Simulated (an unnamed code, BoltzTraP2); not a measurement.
# Band extrema and thermoelectric coefficients of BaH2 (invented, rutile type), part 2 of 3

Aim: where do the bands of BaH2 (invented, rutile type) have their extrema, how heavy are electrons and holes, and what Seebeck coefficient follows?

unnamed code; DFT LDA, scalar-relativistic, plane waves, PAW.

So far, gap on the ground-state mesh (eV): step 2 (a first look on a coarse mesh) 2.08; step 3 (relaxing cell and atoms, k-mesh 4×4×8, smearing width 0.02 eV) 1.37.

## (4) Relaxing the structure, k-mesh 6×6×6

This relaxation starts from the cell in which the run before ended, with a plane-wave basis chosen for that cell.

File input.yaml:

```yaml
crystal:
  lattice:
    - [5.6768286777, 0.0, 0.0]
    - [0.0, 5.6768286777, 0.0]
    - [0.0, 0.0, 4.3349185381]
  atoms:
    - { symbol: Ba, position: [0.0, 0.0, 0.0] }
    - { symbol: Ba, position: [0.5, 0.5, 0.5] }
    - { symbol: H, position: [0.3202498624, 0.3202498624, 0.0] }
    - { symbol: H, position: [0.6797501376, 0.6797501376, 0.0] }
    - { symbol: H, position: [0.8202498624, 0.1797501376, 0.5] }
    - { symbol: H, position: [0.1797501376, 0.8202498624, 0.5] }
kpoints:
  mp_grid: { grid: [6, 6, 6] }
hamiltonian:
  xc: lda
scf:
  occupations: { method: gaussian, width: 0.02 }
output:
  forces: true
  stress: true
  eigenvalues: true
relax:
  adjacent_minimum: "off"
  f_tol: 0.005
  max_steps: 80
  cell: { stress_tol: 0.05 }
```

Launch:

```sh
$ dft run input.yaml --threads 4 --pin off --max-ram 9216MiB --backend cpu --events-out ev --progress --plain --runs-dir out
```

Numbers of over 12 decimals in the logs are rounded to 6 here.

Output:

```text
[...]
Crystal: 6 atoms, lattice volume = 139.699 Å³
Basis set: ecut = 420 eV, 2739 PW (Γ)
Bands: 18, of which v1, the nominal top of the filled ones, is band 12 counted from 1 (11 counted from 0)
Symmetry: 16 space group operations
[...]
k-points: 40 of 216
[...]
cell:  # Å, volume = 139.6987 Å³
    - [5.6768286777, 0.0, 0.0]
    - [0.0, 5.6768286777, 0.0]
    - [0.0, 0.0, 4.3349185381]
  atoms:
    - { symbol: Ba, position: [0.0, 0.0, 0.0] }
    - { symbol: Ba, position: [0.5, 0.5, 0.5] }
    - { symbol: H, position: [0.3202498624, 0.3202498624, 0.0] }
    - { symbol: H, position: [0.6797501376, 0.6797501376, 0.0] }
    - { symbol: H, position: [0.8202498624, 0.179750, 0.5] }
    - { symbol: H, position: [0.179750, 0.8202498624, 0.5] }
[key lines of the parts left out:]
SCF converged after 4 iterations
Free energy (F): -11623.558344 eV
Fermi energy:    3.923477 eV
P = ⅓ Tr σ = -0.0177 GPa (-0.177 kbar)
```

Run time: 3.2 s. Hardware: 4 threads of Intel Xeon Platinum 8259CL at 2.50GHz (Skylake/Cascade Lake), shared host; peak memory 0.52 GiB.

Little changed from the start: no atom moved by 0.005 Å and no cell edge by 0.1 %.

This step gave:

* free energy: -11623.5583 eV
* pressure: -0.01768 GPa

## (5) Tighter thresholds

The runs that follow take small differences, which need a base closer to rest than an ordinary relaxation gives.

Changes to input.yaml since step 4:

```diff
@@ -17,3 +17,3 @@
 scf:
-  occupations: { method: gaussian, width: 0.02 }
+  occupations: { method: fixed }
 output:
@@ -24,4 +24,4 @@
   adjacent_minimum: "off"
-  f_tol: 0.005
-  max_steps: 80
-  cell: { stress_tol: 0.05 }
+  f_tol: 0.001
+  max_steps: 60
+  cell: { stress_tol: 0.01 }
```

Output:

```text
[...]
Crystal: 6 atoms, lattice volume = 139.699 Å³
Basis set: ecut = 420 eV, 2739 PW (Γ)
Bands: 18, of which v1, the nominal top of the filled ones, is band 12 counted from 1 (11 counted from 0)
Symmetry: 16 space group operations
[...]
k-points: 40 of 216
[...]
cell:  # Å, volume = 139.5333 Å³
    - [5.671746, 0, 0.0]
    - [0, 5.671746, 0.0]
    - [0.0, 0.0, 4.337549]
  atoms:
    - { symbol: Ba, position: [0, 0, 0.0] }
    - { symbol: Ba, position: [0.5, 0.5, 0.5] }
    - { symbol: H, position: [0.320272, 0.320272, 0.0] }
    - { symbol: H, position: [0.679728, 0.679728, 0.0] }
    - { symbol: H, position: [0.820272, 0.179728, 0.5] }
    - { symbol: H, position: [0.179728, 0.820272, 0.5] }
[key lines of the parts left out:]
SCF converged after 5 iterations
Free energy (F): -11623.558376 eV
Fermi energy:    3.249474 eV
P = ⅓ Tr σ = -0.0027 GPa (-0.027 kbar)
```

It took 6.1 s on 4 threads; peak memory 0.52 GiB; 22 s of CPU time.

Little changed from the start: no atom moved by 0.005 Å and no cell edge by 0.1 %.

This step gave:

| Quantity | Value |
| --- | --- |
| free energy | -11623.5584 eV |
| pressure | -0.002704 GPa |
| volume per atom | 23.26 Å³ |
| gap on the ground-state mesh | 1.367 eV |
| direct gap on the ground-state mesh | 1.367 eV |

## (6) Bands over the whole zone

Transport needs the bands over the whole zone. They are solved at fixed density on 10×10×12 points, with empty bands.

File input.yaml:

```yaml
crystal:
  lattice:
    - [5.6717462324, 0.0, 0.0]
    - [0.0, 5.6717462324, 0.0]
    - [0.0, 0.0, 4.3375486135]
  atoms:
    - { symbol: Ba, position: [0.0, 0.0, 0.0] }
    - { symbol: Ba, position: [0.5, 0.5, 0.5] }
    - { symbol: H, position: [0.3202722796, 0.3202722796, 0.0] }
    - { symbol: H, position: [0.6797277204, 0.6797277204, 0.0] }
    - { symbol: H, position: [0.8202722796, 0.1797277204, 0.5] }
    - { symbol: H, position: [0.1797277204, 0.8202722796, 0.5] }
kpoints:
  mp_grid: { grid: [6, 6, 6] }
  band_path:
    path:
      - [[0.0, 0.0, 0.0], [0.0, 0.5, 0.0], [0.5, 0.5, 0.0], [0.0, 0.0, 0.0], [0.0, 0.0, 0.5], [0.0, 0.5, 0.5], [0.5, 0.5, 0.5], [0.0, 0.0, 0.5]]
      - [[0.0, 0.5, 0.0], [0.0, 0.5, 0.5]]
      - [[0.5, 0.5, 0.0], [0.5, 0.5, 0.5]]
    npoints: 8
hamiltonian:
  xc: lda
scf:
  occupations: { method: gaussian, width: 0.01 }
  n_extra_bands: 12
output:
  eigenvalues: true
  boltztrap: { nscf_kmesh: [10, 10, 12] }
checkpoint:
  read: start.run
  write: ck
  compress: false
  write_wavefunctions: false
  write_every: 100000
```

Output:

```text
[...]
Crystal: 6 atoms, lattice volume = 139.533 Å³
Basis set: ecut = 420 eV, 2739 PW (Γ)
Bands: 24, of which v1, the nominal top of the filled ones, is band 12 counted from 1 (11 counted from 0)
Symmetry: 16 space group operations
[...]
k-points: 40 of 216
[...]
SCF iter   1: F=—  HF=-11623.558376 eV  |F-HF|=—  |Δ(HF+E_count)|=         —  Δρ=1.96e-7  dr2=3.25e-11  ethr=4.58e-8  ⟨swp⟩=5.2  Hψ=9288  notcnv=0
eigensolver tolerance schedule: the retry pair's looser diagonalisation over-reported the residual by 338920.39 of it (diagonalisation noise at an unbounded share of the residual, at the tolerance the schedule requests for it); recorded, not acted on — ethr = c·dr2/N_el stays at c = 1.0e-1
[...]
SCF iter   2: F=-11623.558376 eV  HF=-11623.558376 eV  |F-HF|=1.82e-12  |Δ(HF+E_count)|=   1.45e-7  Δρ=1.10e-7  dr2=1.09e-11  ethr=1.00e-12  ⟨swp⟩=7.1  Hψ=4364  notcnv=0
SCF 1 converged in 2 iterations: F = -11623.558376 eV  dr2 = 1.09e-11
[...]
NSCF: frozen V_eff on 75 k-points
[...]
SCF converged after 2 iterations
Free energy (F): -11623.558376 eV
[...]
Internal energy: -11623.558376 eV  (E = F + TS)
E sigma→0 (E₀):  -11623.558376 eV
Fermi energy:    3.932766 eV
[...]
--- Band table (eV; the first three rows and the last of 40) ---
  k-point 0: bands = [... 8 lower, 0.0774, 1.2390, 3.2495, 3.2495, 4.6160, 5.6323, 6.5952, 7.6184, ... 8 higher]
  k-point 1: bands = [... 8 lower, 0.4253, 1.5185, 2.9206, 2.9206, 4.8109, 5.9034, 6.9386, 7.2183, ... 8 higher]
  k-point 2: bands = [... 8 lower, 1.2337, 2.0029, 2.3849, 2.3849, 5.3867, 6.3784, 6.5600, 6.5600, ... 8 higher]
  k-point 39: bands = [... 8 lower, 1.9072, 1.9072, 2.3375, 2.3375, 5.4478, 5.4478, 7.1561, 7.1561, ... 8 higher]
```

Run time: 6.1 s. Hardware: 4 threads; peak memory 0.57 GiB; 23 s of CPU time.

The electronic bands at the labelled points (eV, zero at the Fermi level of the run; v1 is the highest filled band, c1 the lowest empty one):

```csv
point,v4,v3,v2,v1,c1,c2,c3,c4
Γ,-3.85,-2.69,-0.68,-0.68,0.68,1.70,2.66,3.69
halfway,-3.51,-2.56,-1.26,-1.05,1.17,2.18,2.53,3.72
X,-2.73,-2.73,-1.63,-1.63,1.96,1.96,3.38,3.38
halfway,-2.89,-2.89,-1.34,-1.34,2.24,2.24,3.34,3.34
M,-3.02,-3.02,-1.06,-1.06,2.50,2.50,3.15,3.15
halfway,-3.34,-2.51,-1.64,-0.93,1.73,2.26,2.40,3.39
Γ,-3.85,-2.69,-0.68,-0.68,0.68,1.70,2.66,3.69
halfway,-3.13,-2.15,-1.30,-1.30,1.12,2.24,2.93,2.93
Z,-1.98,-1.98,-1.78,-1.78,2.37,2.37,2.38,2.38
halfway,-2.38,-2.38,-1.31,-1.31,1.44,1.44,2.96,2.96
R,-2.57,-2.57,-1.03,-1.03,1.04,1.04,3.99,3.99
halfway,-2.36,-2.36,-1.25,-1.25,1.23,1.23,3.92,3.92
A,-2.03,-2.03,-1.59,-1.59,1.51,1.51,3.22,3.22
halfway,-2.56,-1.92,-1.77,-1.06,1.13,1.62,3.04,3.33
Z,-1.98,-1.98,-1.78,-1.78,2.37,2.37,2.38,2.38
jump to X,-2.73,-2.73,-1.63,-1.63,1.96,1.96,3.38,3.38
halfway,-2.30,-2.30,-1.78,-1.78,1.64,1.64,3.42,3.42
R,-2.57,-2.57,-1.03,-1.03,1.04,1.04,3.99,3.99
jump to M,-3.02,-3.02,-1.06,-1.06,2.50,2.50,3.15,3.15
halfway,-2.34,-2.34,-1.58,-1.58,1.99,1.99,3.06,3.06
A,-2.03,-2.03,-1.59,-1.59,1.51,1.51,3.22,3.22
```

The path shows a direct gap of 1.37 eV (valence top at Γ, conduction bottom at Γ).

## (7) Effective masses

Central differences along 13 directions give the curvature at each extremum. Two step lengths are used, which the caption names.

input.yaml, the sections that differ from step 6:

```yaml
kpoints:
  mp_grid: { grid: [6, 6, 6] }
output:
  eigenvalues: true
  eigenstates:
    kpoints:
      - [0.0, 0.0, 0.0]
      - [0.007221492, 0.0, 0.0]
      - [0.0, 0.007221492, 0.0]
      - [0.0, 0.0, 0.005522738]
      - [0.005106366, 0.005106366, 0.0]
      - [0.005106366, -0.005106366, 0.0]
      - [0.005106366, 0.0, 0.003905166]
      - [0.005106366, 0.0, -0.003905166]
      [... 204 more points cut here ...]
# crystal, hamiltonian, scf, checkpoint: as in step 6
```

Output:

```text
[...]
Crystal: 6 atoms, lattice volume = 139.533 Å³
Basis set: ecut = 420 eV, 2739 PW (Γ)
Bands: 24, of which v1, the nominal top of the filled ones, is band 12 counted from 1 (11 counted from 0)
Symmetry: 16 space group operations
[...]
k-points: 40 of 216
[...]
SCF iter   2: F=-11623.558376 eV  HF=-11623.558376 eV  |F-HF|=1.82e-12  |Δ(HF+E_count)|=   1.45e-7  Δρ=1.10e-7  dr2=1.09e-11  ethr=1.00e-12  ⟨swp⟩=7.1  Hψ=4364  notcnv=0
SCF 1 converged in 2 iterations: F = -11623.558376 eV  dr2 = 1.09e-11
[...]
SCF converged after 2 iterations
Free energy (F): -11623.558376 eV
[...]
Internal energy: -11623.558376 eV  (E = F + TS)
E sigma→0 (E₀):  -11623.558376 eV
Fermi energy:    3.932766 eV
[...]
--- Band table (eV; the first three rows and the last of 40) ---
  k-point 0: bands = [... 8 lower, 0.0774, 1.2390, 3.2495, 3.2495, 4.6160, 5.6323, 6.5952, 7.6184, ... 8 higher]
  k-point 1: bands = [... 8 lower, 0.4253, 1.5185, 2.9206, 2.9206, 4.8109, 5.9034, 6.9386, 7.2183, ... 8 higher]
  k-point 2: bands = [... 8 lower, 1.2337, 2.0029, 2.3849, 2.3849, 5.3867, 6.3784, 6.5600, 6.5600, ... 8 higher]
  k-point 39: bands = [... 8 lower, 1.9072, 1.9072, 2.3375, 2.3375, 5.4478, 5.4478, 7.1561, 7.1561, ... 8 higher]
```

Elapsed: 6.9 s, on 4 threads; peak memory 0.68 GiB; 26 s of CPU time.

Numbers from this step:

| Quantity | Value |
| --- | --- |
| gap | 1.367 eV |
| least direct gap at the extrema | 1.367 eV |

Principal masses from central differences at 0.008 and 0.03 1/Å; none where several bands meet, where no mass tensor could be fitted or where the gap at the point is too small for a parabola. Band extrema:

```csv
band,point,k1,k2,k3,valleys in the zone,degeneracy,E - E_VBM (eV),direct gap there (eV),m1 (m_e),m2 (m_e),m3 (m_e),DOS mass of one valley (m_e),conductivity mass (m_e),non-parabolicity (1/eV)
conduction,Γ,0,0,0,1,1,1.367,1.367,0.444,0.444,1.14,0.608,0.558,-
conduction,R,0,-0.5,-0.5,2,2,1.723,2.075,-,-,-,-,-,-
valence,Γ,0,0,0,1,2,0,1.367,-,-,-,-,-,-
valence,R,0,-0.5,-0.5,2,2,-0.352,2.075,-,-,-,-,-,-
```

Cartesian directions of the cell. Directional masses, by row:

```csv
band,point,branch from the edge,offset from the edge (eV),m along 100 (m_e),m along 010 (m_e),m along 001 (m_e),m along 110 (m_e),m along 101 (m_e),m along 011 (m_e),m along 111 (m_e)
conduction,Γ,1,0,0.444,0.444,1.14,0.444,0.64,0.64,0.557
conduction,R,1,0,1.49,0.698,0.527,2.93,0.779,0.875,1.34
conduction,R,2,0,1.49,0.698,0.527,0.567,0.779,0.457,0.52
valence,Γ,1,0,0.659,0.659,0.564,1.22,0.608,0.608,0.877
valence,Γ,2,0,0.361,0.361,0.564,0.289,0.44,0.44,0.345
valence,R,1,0,1.21,0.902,0.397,9.88,0.6,0.863,1.33
valence,R,2,0,1.21,0.902,0.397,0.538,0.6,0.406,0.45
```

The band alignment (eV, zero at the valence-band maximum):

```csv
,energy (eV)
conduction Γ,1.37
conduction R,1.72
conduction R,1.72
valence Γ,0.00
valence Γ,0.00
valence R,-0.35
valence R,-0.35
```

The refined gap is 1.367 eV, within a few meV of the value on the ground-state mesh. Spin–orbit coupling is left out, and with these heavy atoms it can move the edges and change the masses.

(Part 2 of 3 ends here.)

[Launcher and loader lines and one remark on files are left out of these logs.]

[Logs are printed without paths, hosts, clocks, repeated set-up lines and the standing remarks that a program may print on its own settings, such as how far it seeks lower states.]

[Hosts, paths, dates, database ids (printed as entryN), source tags and the programs' standing remarks are cut or masked in the printed files.]
